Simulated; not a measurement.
# 1T-HgBr2 bilayer (AB) in a perpendicular field, part 3 of 4

Aim: how the 1T-HgBr2 bilayer (AB) screens a field along its normal, and what the field does to its bands. A positive field points along +c.

Plane-wave DFT, LDA, built-in PAW (the session's first sound run).

So far, gap on the k-mesh (eV): step 3 (single point, field 0) 1.76; step 5 (field -0.03 V/Å) 1.76; step 6 (field 0.15 V/Å) 1.69; step 7 (field 0.25 V/Å) 1.61; step 8 (field -0.25 V/Å) 1.61.

### 10. Field on, atoms free, field 0.1 V/Å

This step: plane-wave DFT, LDA, built-in PAW.

Now the atoms may follow the field. A weak field makes forces of meV/Å to tens of meV/Å, so the force tolerance is set well below the usual one.

Input file input.yaml:

```yaml
crystal:
  lattice:
    - [3.9765482592, 0.0, 0.0]
    - [-1.9882741296, 3.4437918118, 0.0]
    - [0.0, 0.0, 27.1716309667]
  atoms:
    - { symbol: Br, position: [0.6666666667, 0.3333333333, 0.3312278167] }
    - { symbol: Hg, position: [0.0, 0.0, 0.388604556] }
    - { symbol: Br, position: [0.3333333333, 0.6666666667, 0.4460840698] }
    - { symbol: Br, position: [0.0, 0.0, 0.5539159302] }
    - { symbol: Hg, position: [0.3333333333, 0.6666666667, 0.611395444] }
    - { symbol: Br, position: [0.6666666667, 0.3333333333, 0.6687721833] }
kpoints:
  mp_grid: { grid: [12, 12, 1] }
hamiltonian:
  xc: lda
scf:
  occupations: { method: fermi_dirac, width: 0.02585 }
  convergence: { dr2_threshold: 1.0e-10 }
efield:
  axis: 3
  dipole_correction: true
  ramp_position: 0.97
  ramp_width: 0.06
  amplitude: 0.1
relax:
  f_tol: 0.001
  max_steps: 60
output:
  write_potential: true
  write_density: true
  volumetric_format: npy
```

Launch:

```bash
$ dft run input.yaml --threads 4 --pin off --max-ram 12288MiB --backend cpu --events-out ev --progress --plain --runs-dir out
```

Numbers of over 12 decimals in the logs are rounded to 6 here.

What it wrote:

```text
[...]
Crystal: 6 atoms, lattice volume = 372.099 Å³
Basis set: ecut = 420 eV, 7339 PW (Γ)
Bands: 41, of which v1, the nominal top of the filled ones, is band 34 counted from 1 (33 counted from 0)
Symmetry: 6 space group operations
k-points: 19 of 144 (time reversal used)
[...]
SCF iter   1: F=—  HF=-37823.595774 eV  |F-HF|=—  |Δ(HF+E_count)|=         —  Δρ=1.95e-2  dr2=3.32e0  ethr=3.10e-3  p=0.084 e·Å  D=4.06e-2 V/Å  ΔV_dip=-1.10 eV  dr2_dipole=7.78e-4  V_vac-E_F(+/−)=6.36/4.98 eV  ⟨swp⟩=12.8  Hψ=4313  notcnv=0
[...]
SCF iter  12: F=-37822.616107 eV  HF=-37822.616107 eV  |F-HF|=7.28e-11  |Δ(HF+E_count)|=  7.28e-12  Δρ=5.44e-8  dr2=1.52e-11  ethr=1.00e-12  p=0.072 e·Å  D=3.52e-2 V/Å  ΔV_dip=-0.96 eV  dr2_dipole=8.57e-16  V_vac-E_F(+/−)=6.73/5.20 eV  ⟨swp⟩=7.0  Hψ=4197  notcnv=0
SCF 1 converged in 12 iterations: F = -37822.616107 eV  dr2 = 1.52e-11
[...]
relax step   1: F+E_penalty+E_count = -37822.61610747 eV  Δ(F+E_penalty+E_count) = +0.000e0 eV  max|allowed force component| = 3.600e-2 eV/Å  Δτ_max = 0.0000 Å  (12 SCF iters, accepted)
[...]
SCF iter   8: F=-37822.616263 eV  HF=-37822.616263 eV  |F-HF|=1.24e-10  |Δ(HF+E_count)|=  2.76e-10  Δρ=1.11e-7  dr2=8.56e-11  ethr=1.00e-12  p=0.077 e·Å  D=3.74e-2 V/Å  ΔV_dip=-1.02 eV  dr2_dipole=8.50e-14  V_vac-E_F(+/−)=6.71/5.24 eV  ⟨swp⟩=6.9  Hψ=4696  notcnv=0
SCF 2 converged in 8 iterations: F = -37822.616263 eV  dr2 = 8.56e-11
relax step   2: F+E_penalty+E_count = -37822.61626349 eV  Δ(F+E_penalty+E_count) = -1.560e-4 eV  max|allowed force component| = 9.391e-3 eV/Å  Δτ_max = 0.0117 Å  (8 SCF iters, accepted)
SCF iter   1: F=—  HF=-37822.616139 eV  |F-HF|=—  |Δ(HF+E_count)|=         —  Δρ=2.76e-4  dr2=1.53e-4  ethr=1.08e-5  p=0.077 e·Å  D=3.74e-2 V/Å  ΔV_dip=-1.02 eV  dr2_dipole=5.79e-6  V_vac-E_F(+/−)=6.71/5.24 eV  ⟨swp⟩=3.6  Hψ=1746  notcnv=0  defer=48
[...]
SCF iter   8: F=-37822.616286 eV  HF=-37822.616286 eV  |F-HF|=8.73e-11  |Δ(HF+E_count)|=  1.46e-11  Δρ=1.01e-7  dr2=3.54e-11  ethr=1.00e-12  p=0.076 e·Å  D=3.71e-2 V/Å  ΔV_dip=-1.01 eV  dr2_dipole=7.86e-14  V_vac-E_F(+/−)=6.71/5.23 eV  ⟨swp⟩=7.2  Hψ=4210  notcnv=0
SCF 3 converged in 8 iterations: F = -37822.616286 eV  dr2 = 3.54e-11
relax step   3: F+E_penalty+E_count = -37822.61628647 eV  Δ(F+E_penalty+E_count) = -2.298e-5 eV  max|allowed force component| = 4.836e-3 eV/Å  Δτ_max = 0.0080 Å  (8 SCF iters, accepted)
[...]
relax step   4: F+E_penalty+E_count = -37822.61620903 eV  Δ(F+E_penalty+E_count) = +7.744e-5 eV  max|allowed force component| = 2.403e-2 eV/Å  Δτ_max = 0.0037 Å  (8 SCF iters, rejected (line search))
[...]
relax step   5: F+E_penalty+E_count = -37822.61629378 eV  Δ(F+E_penalty+E_count) = -7.313e-6 eV  max|allowed force component| = 5.411e-4 eV/Å  Δτ_max = 0.0018 Å  (8 SCF iters, accepted)
SCF iter   1: F=—  HF=-37822.616103 eV  |F-HF|=—  |Δ(HF+E_count)|=         —  Δρ=4.95e-5  dr2=4.32e-6  ethr=1.78e-6  p=0.076 e·Å  D=3.70e-2 V/Å  ΔV_dip=-1.00 eV  dr2_dipole=1.39e-9  V_vac-E_F(+/−)=6.71/5.23 eV  ⟨swp⟩=2.0  Hψ=1355  notcnv=0  defer=48
[...]
SCF iter   6: F=-37822.616295 eV  HF=-37822.616295 eV  |F-HF|=1.46e-11  |Δ(HF+E_count)|=  1.46e-11  Δρ=1.04e-7  dr2=3.94e-11  ethr=1.00e-12  p=0.076 e·Å  D=3.70e-2 V/Å  ΔV_dip=-1.00 eV  dr2_dipole=3.88e-12  V_vac-E_F(+/−)=6.71/5.23 eV  ⟨swp⟩=7.8  Hψ=4507  notcnv=0
SCF 6 converged in 6 iterations: F = -37822.616295 eV  dr2 = 3.94e-11
relax step   6: F+E_penalty+E_count = -37822.61629521 eV  Δ(F+E_penalty+E_count) = -1.424e-6 eV  max|allowed force component| = 1.742e-4 eV/Å  Δτ_max = 0.0014 Å  (6 SCF iters, accepted)
[...]
the band table was solved once a step of the walk had ended and its energy, with any forces and stress, was formed, with the checks that follow a solve (4770 applications of the Hamiltonian). They found nothing against the state; the energy, forces and stress were not computed again (output.eigenvalues in the input reference)
[...]
SCF converged after 6 iterations
Free energy (F): -37822.616295 eV
[...]
Internal energy: -37822.616295 eV  (E = F + TS)
E sigma→0 (E₀):  -37822.616295 eV
Fermi energy:    -0.495434 eV
Dipole field:    D = 0.036986 V/Å  (p = 0.076057 e·Å, saw-weighted, corrected)
Work function:   not extracted (applied field tilts the vacuum); planar V_es + V_field profile in the machine report
[...]
--- Forces (eV/Å), atoms counted from 1 ---
  atom   1  Br     0.00000000    -0.00000000     0.00010189
  atom   2  Hg    -0.00000000    -0.00000000    -0.00015242
  atom   3  Br     0.00000000     0.00000000     0.00011120
  atom   4  Br     0.00000000    -0.00000000    -0.00001122
  atom   5  Hg     0.00000000     0.00000000     0.00015585
  atom   6  Br     0.00000000     0.00000000    -0.00007467
  max |Σ_I F_I| component: 1.31e-4 eV/Å
--- Band table (eV; the first three rows and the last of 19) ---
  k-point 0: bands = [... 30 lower, -1.5277, -1.5277, -1.3849, -1.3849, 0.3510, 1.1508, 3.2572, 3.3685, ... 3 higher]
  k-point 1: bands = [... 30 lower, -1.7276, -1.6058, -1.5611, -1.4100, 0.6197, 1.2631, 3.5470, 3.6669, ... 3 higher]
  k-point 2: bands = [... 30 lower, -2.1716, -1.7986, -1.6295, -1.4578, 1.1107, 1.4262, 4.0485, 4.2780, ... 3 higher]
  k-point 18: bands = [... 30 lower, -2.1342, -2.0346, -1.9336, -1.8303, 1.4428, 1.5476, 5.1618, 5.4583, ... 3 higher]
--- Relaxed structure (6 steps of the walk, 5 accepted, 0 SCFs on fresh bases) ---
  F+E_penalty+E_count = -37822.61629521 eV   max|allowed force component| = 1.742e-4 eV/Å
  atoms:
    - { symbol: Br, position: [0.666667, 0.333333, 0.331052] }
    - { symbol: Hg, position: [0, 0, 0.388625] }
    - { symbol: Br, position: [0.333333, 0.666667, 0.445926] }
    - { symbol: Br, position: [0, 0, 0.553957] }
    - { symbol: Hg, position: [0.333333, 0.666667, 0.611623] }
    - { symbol: Br, position: [0.666667, 0.333333, 0.668817] }
```

Elapsed: 25 s, on 4 threads of Arm Neoverse V2, shared host; peak memory 0.69 GiB.

Relaxation path:

```tsv
step	energy less that of the first step (eV)	largest force component (eV/Å)
1	0.0000	0.0360
2	-0.0002	0.0094
3	-0.0002	0.0048
4	-0.0001	0.0240
5	-0.0002	0.0005
6	-0.0002	0.0002
```

Relaxation step 4 was tried and not accepted.

Forces are held to the 6 operations that the run works with; a distortion that breaks them can't arise in this run.

The relaxed structure:

```xyz
6
Lattice="3.9765 0.0000 0.0000 -1.9883 3.4438 0.0000 0.0000 0.0000 27.1716" Properties=species:S:1:pos:R:3
Br    1.9883    1.1479    8.9952
Hg    0.0000    0.0000   10.5596
Br    0.0000    2.2959   12.1165
Br    0.0000    0.0000   15.0519
Hg    0.0000    2.2959   16.6188
Br    1.9883    1.1479   18.1728
```

Numbers from this step:

* gap on the k-mesh: 1.736 eV
* dipole along the normal: 0.07606 e·Å

The relaxation took 6 steps and lowered the energy by 1.9e-4 eV; the largest force on the free atoms ends at 1.7e-4 eV/Å.

The dipole is 0.0761 e·Å, and the gap on the mesh 1.736 eV.

### 11. Field on, atoms free, field -0.1 V/Å

The opposite sign, again from the field-free geometry; the difference of the two cancels what relaxes without a field.

Changes to input.yaml since step 10:

```diff
@@ -24,3 +24,3 @@
   ramp_width: 0.06
-  amplitude: 0.1
+  amplitude: -0.1
 relax:
```

What it wrote:

```text
[...]
Crystal: 6 atoms, lattice volume = 372.099 Å³
Basis set: ecut = 420 eV, 7339 PW (Γ)
Bands: 41, of which v1, the nominal top of the filled ones, is band 34 counted from 1 (33 counted from 0)
Symmetry: 6 space group operations
k-points: 19 of 144 (time reversal used)
[...]
F+E_penalty+E_count = -37822.61629521 eV   max|allowed force component| = 1.743e-4 eV/Å
  atoms:
    - { symbol: Br, position: [0.666667, 0.333333, 0.331183] }
    - { symbol: Hg, position: [-1.9952204192957333e-19, 0, 0.388377] }
    - { symbol: Br, position: [0.333333, 0.666667, 0.446043] }
    - { symbol: Br, position: [1.3861403229334326e-19, 0, 0.554074] }
    - { symbol: Hg, position: [0.333333, 0.666667, 0.611375] }
    - { symbol: Br, position: [0.666667, 0.333333, 0.668948] }
[key lines of the parts left out:]
SCF converged after 6 iterations
Free energy (F): -37822.616295 eV
Fermi energy:    -0.495434 eV
Dipole field:    D = -0.036987 V/Å  (p = -0.076058 e·Å, saw-weighted, corrected)
```

The job ended after 26 s (4 threads; peak memory 0.69 GiB; 1.7 min of CPU time).

Relaxation path:

```tsv
step	energy less that of the first step (eV)	largest force component (eV/Å)
1	0.0000	0.0360
2	-0.0002	0.0094
3	-0.0002	0.0048
4	-0.0001	0.0240
5	-0.0002	0.0005
6	-0.0002	0.0002
```

Relaxation step 4 was tried and not accepted.

Forces are held to the 6 operations that the run works with; a distortion that breaks them can't arise in this run.

Final coordinates:

```xyz
6
Lattice="3.9765 0.0000 0.0000 -1.9883 3.4438 0.0000 0.0000 0.0000 27.1716" Properties=species:S:1:pos:R:3
Br    1.9883    1.1479    8.9988
Hg    0.0000    0.0000   10.5528
Br    0.0000    2.2959   12.1197
Br    0.0000    0.0000   15.0551
Hg    0.0000    2.2959   16.6121
Br    1.9883    1.1479   18.1764
```

Numbers from this step:

```yaml
dipole_along_the_normal: -0.07606 e·Å
```

The relaxation took 6 steps and lowered the energy by 1.9e-4 eV; the largest force on the free atoms ends at 1.7e-4 eV/Å.

The dipole is -0.0761 e·Å, and the gap on the mesh 1.736 eV.

### 12. Response, atoms relaxed

This step: plane-wave DFT, LDA, built-in PAW; response to a field along the normal, atoms relaxed.

The same analysis on the two relaxed runs holds the ionic part too; their mesh is coarser, so small differences from the held value can come from that.

Numbers from this step:

```
equivalent conductor thickness p/(ε₀AE) : 10.05 Å
distance between the outer atoms        : 9.178 Å
```

The dipole of the cell by applied field:

```tsv
applied field (V/Å)	dipole of the cell (e·Å)
-0.1000	-0.0761
0.1000	0.0761
```

Local field over the applied field, running mean. From the potentials at -0.1 and 0.1 V/Å; running mean over 2.5 Å. Table of local field over applied field by z:

```tsv
z (Å)	local field over applied field
5	0.998
6	0.973
7	0.747
8	0.632
9	0.309
10	-0.158
11	-0.226
12	0.222
13	0.404
14	0.337
15	0.309
16	-0.139
17	-0.231
18	0.215
19	0.634
20	0.681
21	0.959
22	0.996
23	1.000
```

Electrons, planar mean, per unit field. The induced electron density by z:

z (Å), induced electron density (e/Å³ per V/Å) and a bar from the least value:
```
      4.5     0.0000 ##############
      5.0     0.0000 ##############
      5.5     0.0000 ##############
      6.0     0.0001 ##############
      6.5     0.0004 ###############
      7.0     0.0011 ###############
      7.5     0.0032 ###############
      8.0     0.0078 ################
      8.5     0.0060 ################
      9.0    -0.0003 ##############
      9.5    -0.0136 ###########
     10.0    -0.0629 
     10.5    -0.0152 ###########
     11.0     0.0673 ##############################
     11.5     0.0208 ###################
     12.0     0.0015 ###############
     12.5    -0.0032 ##############
     13.0    -0.0070 #############
     13.5    -0.0010 ##############
     14.0     0.0051 ################
     14.5     0.0060 ################
     15.0     0.0000 ##############
     15.5    -0.0104 ############
     16.0    -0.0576 #
     16.5    -0.0290 ########
     17.0     0.0679 ##############################
     17.5     0.0270 #####################
     18.0     0.0021 ###############
     18.5    -0.0027 ##############
     19.0    -0.0091 ############
     19.5    -0.0045 #############
     20.0    -0.0017 ##############
     20.5    -0.0005 ##############
     21.0    -0.0002 ##############
     21.5    -0.0001 ##############
     22.0     0.0000 ##############
     22.5     0.0000 ##############
```

The induced dipole is that of a conductor 10.05 Å thick.

### 13. With spin-orbit coupling, k-mesh 12×12×1

This step: plane-wave DFT, PBE, fully relativistic PAW with spin-orbit coupling.

Heavy atoms split their bands by spin-orbit coupling, so this run uses fully relativistic files and two-component states.

input.yaml, the sections that differ from step 11:

```yaml
kpoints:
  mp_grid: { grid: [12, 12, 1] }
  band_path:
    path: [[0, 0, 0], [0.5, 0, 0], [0.33333333, 0.33333333, 0], [0, 0, 0]]
    npoints: 16
hamiltonian:
  xc: pbe
  pseudopotentials: { kind: paw_fr }
magnetization:
  noncollinear: true
  spin_orbit: true
scf:
  occupations: { method: fermi_dirac, width: 0.02585 }
  convergence: { dr2_threshold: 1.0e-09 }
efield:
  axis: 3
  dipole_correction: true
  ramp_position: 0.97
  ramp_width: 0.06
  amplitude: 0
# crystal, output: as in step 11
# relax: removed
```

What it wrote:

```text
[...]
non-collinear run that drives no moment, with spin-orbit: no starting moment large enough to seed its density (crystal.atoms[].spin), no starting occupations that ask for one, no magnetisation constraint and no magnetic field, so the semilocal B_xc is pinned to zero
Crystal: 6 atoms, lattice volume = 372.099 Å³
Basis set: ecut = 420 eV, 7339 PW (Γ)
Bands: 82, of which v1, the nominal top of the filled ones, is band 68 counted from 1 (67 counted from 0)
Symmetry: 6 space group operations + 6 with time reversal
k-points: 19 of 144 (time reversal used)
Projection manifold: j_resolved (fully-relativistic pseudo-atomic orbitals)
[...]
SCF iter   1: F=—  HF=-38845.501006 eV  |F-HF|=—  |Δ(HF+E_count)|=         —  Δρ=1.98e-2  dr2=3.37e0  dr2_m=0.00e0 (ungated)  ethr=3.10e-3  |M|=0.00e0 ∫|m|=0.00e0 μB  |m|>n=0.0e0 m-floor=0.0e0 τ_xc=0.0e0  β_m=0.30  p=0.000 e·Å  D=1.09e-13 V/Å  ΔV_dip=-0.00 eV  dr2_dipole=4.09e-8  V_vac-E_F(+/−)=5.30/5.30 eV  ⟨swp⟩=11.4  Hψ=8445  notcnv=0  defer=20
[...]
spin=Noncollinear: Resta preconditioning applied to the charge; magnetization (m_x, m_y, m_z) channels mix plain (no charge-response kernel on spin).
SCF iter   2: F=—  HF=-38844.806714 eV  |F-HF|=—  |Δ(HF+E_count)|=   6.94e-1  Δρ=1.12e-2  dr2=7.94e-1  dr2_m=0.00e0 (ungated)  ethr=3.10e-3  |M|=0.00e0 ∫|m|=0.00e0 μB  |m|>n=0.0e0 m-floor=0.0e0 τ_xc=0.0e0  β_m=0.45  p=0.000 e·Å  D=2.16e-5 V/Å  ΔV_dip=-0.00 eV  dr2_dipole=3.30e-8  V_vac-E_F(+/−)=5.52/5.52 eV  ⟨swp⟩=3.8  Hψ=2516  notcnv=0  defer=175
[...]
SCF iter  11: F=-38844.583796 eV  HF=-38844.583796 eV  |F-HF|=1.46e-11  |Δ(HF+E_count)|=  6.33e-10  Δρ=1.79e-7  dr2=2.01e-10  dr2_m=0.00e0 (ungated)  ethr=1.47e-12  |M|=0.00e0 ∫|m|=0.00e0 μB  |m|>n=0.0e0 m-floor=0.0e0 τ_xc=0.0e0  p=0.000 e·Å  D=6.08e-7 V/Å  ΔV_dip=-0.00 eV  dr2_dipole=2.79e-11  V_vac-E_F(+/−)=5.65/5.65 eV  ⟨swp⟩=16.6  Hψ=5673  notcnv=0
SCF 1 converged in 11 iterations: F = -38844.583796 eV  dr2 = 2.01e-10
[...]
SCF converged after 11 iterations
Magnetization: |M| = 0.0000 μB,  M = (+0.0000, +0.0000, +0.0000) μB
Absolute magnetization: 0.0000 μB (∫|m|)
  site 0: m = (+0.0000, +0.0000, +0.0000) μB, |m| = 0.0000 μB  (R = 1.14 Å)
  site 1: m = (+0.0000, +0.0000, +0.0000) μB, |m| = 0.0000 μB  (R = 1.14 Å)
  site 2: m = (+0.0000, +0.0000, +0.0000) μB, |m| = 0.0000 μB  (R = 1.15 Å)
  site 3: m = (+0.0000, +0.0000, +0.0000) μB, |m| = 0.0000 μB  (R = 1.15 Å)
  site 4: m = (+0.0000, +0.0000, +0.0000) μB, |m| = 0.0000 μB  (R = 1.14 Å)
  site 5: m = (+0.0000, +0.0000, +0.0000) μB, |m| = 0.0000 μB  (R = 1.14 Å)
Free energy (F): -38844.583796 eV
[...]
Internal energy: -38844.583796 eV  (E = F + TS)
E sigma→0 (E₀):  -38844.583796 eV
Fermi energy:    -0.103783 eV
Dipole field:    D = -0.000005 V/Å  (p = -0.000009 e·Å, saw-weighted, corrected)
Work function:   Φ+ = 5.6467 eV   Φ− = 5.6466 eV
[...]
--- Band table (eV; the first three rows and the last of 19) ---
  k-point 0: bands = [... 64 lower, -1.1325, -1.1325, -1.0375, -1.0375, 0.8218, 0.8218, 1.5703, 1.5703, ... 10 higher]
  k-point 1: bands = [... 64 lower, -1.2318, -1.2318, -1.1298, -1.1298, 1.0723, 1.0723, 1.6730, 1.6730, ... 10 higher]
  k-point 2: bands = [... 64 lower, -1.3208, -1.3208, -1.1955, -1.1955, 1.5375, 1.5375, 1.8165, 1.8165, ... 10 higher]
  k-point 18: bands = [... 64 lower, -1.6530, -1.6530, -1.5523, -1.5523, 1.8739, 1.8739, 1.8787, 1.8787, ... 10 higher]
```

It took 1.9 min on 4 threads; peak memory 2.7 GiB.

This step gave:

```yaml
gap_on_the_k_mesh: 1.859 eV
dipole_along_the_normal: -9.45e-6 e·Å
gap_along_the_path: 1.859 eV
smallest_direct_gap_along_the_path: 1.859 eV
ionisation_energy_upper_face: 6.580 eV
electron_affinity_upper_face: 4.721 eV
gap_the_smaller_of_path_and_mesh: 1.859 eV
```

Electronic bands along the path, in eV, zero at the Fermi level of the run, which the smearing sets inside the gap:

```tsv
point	band 65	band 66	band 67	band 68	band 69	band 70	band 71	band 72
Γ	-1.03	-1.03	-0.93	-0.93	0.93	0.93	1.67	1.67
halfway	-1.25	-1.25	-1.11	-1.11	1.83	1.83	1.91	1.91
M	-1.27	-1.27	-1.04	-1.04	1.20	1.20	1.62	1.62
halfway	-1.38	-1.38	-1.23	-1.23	1.59	1.59	1.91	1.91
K	-1.55	-1.55	-1.45	-1.45	1.98	1.98	1.98	1.98
halfway	-1.43	-1.43	-1.17	-1.17	1.91	1.91	2.03	2.03
Γ	-1.03	-1.03	-0.93	-0.93	0.93	0.93	1.67	1.67
```

The gap is 1.86 eV, with the valence edge 6.58 eV and the conduction edge 4.72 eV under the upper vacuum level.

### 14. With spin-orbit coupling, k-mesh 12×12×1, field -0.2 V/Å

The same in a field along the normal.

Changes to input.yaml since step 13:

```diff
@@ -14,5 +14,3 @@
   mp_grid: { grid: [12, 12, 1] }
-  band_path:
-    path: [[0, 0, 0], [0.5, 0, 0], [0.33333333, 0.33333333, 0], [0, 0, 0]]
-    npoints: 16
+  band_path: { path: [[0, 0, 0], [0.12, 0, 0]], npoints: 24 }
 hamiltonian:
@@ -31,3 +29,3 @@
   ramp_width: 0.06
-  amplitude: 0
+  amplitude: -0.2
 output:
```

What it wrote:

```text
[...]
Crystal: 6 atoms, lattice volume = 372.099 Å³
Basis set: ecut = 420 eV, 7339 PW (Γ)
Bands: 82, of which v1, the nominal top of the filled ones, is band 68 counted from 1 (67 counted from 0)
Symmetry: 6 space group operations + 6 with time reversal
k-points: 19 of 144 (time reversal used)
[...]
k-point 1: bands = [... 64 lower, -1.2884, -1.2857, -1.0394, -1.0390, 1.0375, 1.0456, 1.6986, 1.7015, ... 10 higher]
  k-point 2: bands = [... 64 lower, -1.3979, -1.3930, -1.1151, -1.1127, 1.4770, 1.4863, 1.8672, 1.8709, ... 10 higher]
  k-point 18: bands = [... 64 lower, -1.6164, -1.5327, -1.5257, -1.4684, 1.7396, 1.7462, 2.0055, 2.0083, ... 10 higher]
[key lines of the parts left out:]
SCF converged after 11 iterations
Magnetization: |M| = 0.0000 μB,  M = (+0.0000, +0.0000, +0.0000) μB
Free energy (F): -38844.598175 eV
Fermi energy:    -0.071492 eV
Dipole field:    D = -0.069932 V/Å  (p = -0.143804 e·Å, saw-weighted, corrected)
```

Elapsed: 85 s, on 4 threads; peak memory 2.7 GiB; 5.6 min of CPU time.

This step gave:

```
gap on the k-mesh                  : 1.740 eV
dipole along the normal            : -0.1438 e·Å
gap along the path                 : 1.740 eV
smallest direct gap along the path : 1.740 eV
gap, the smaller of path and mesh  : 1.740 eV
```

The dipole is -0.144 e·Å, and the gap 1.740 eV.

(Part 3 of 4 ends here.)

[Logs are printed without paths, hosts, clocks, repeated set-up lines and the standing remarks that a program may print on its own settings, such as how far it seeks lower states.]

[Hosts, paths, dates, database ids (printed as entryN), source tags and the programs' standing remarks are cut or masked in the printed files.]

[Maps of the electrostatic potential energy from the program leave out the sawtooth potential of an applied field or a dipole correction, so their vacuum need not be flat; planar profiles and work functions include it.]
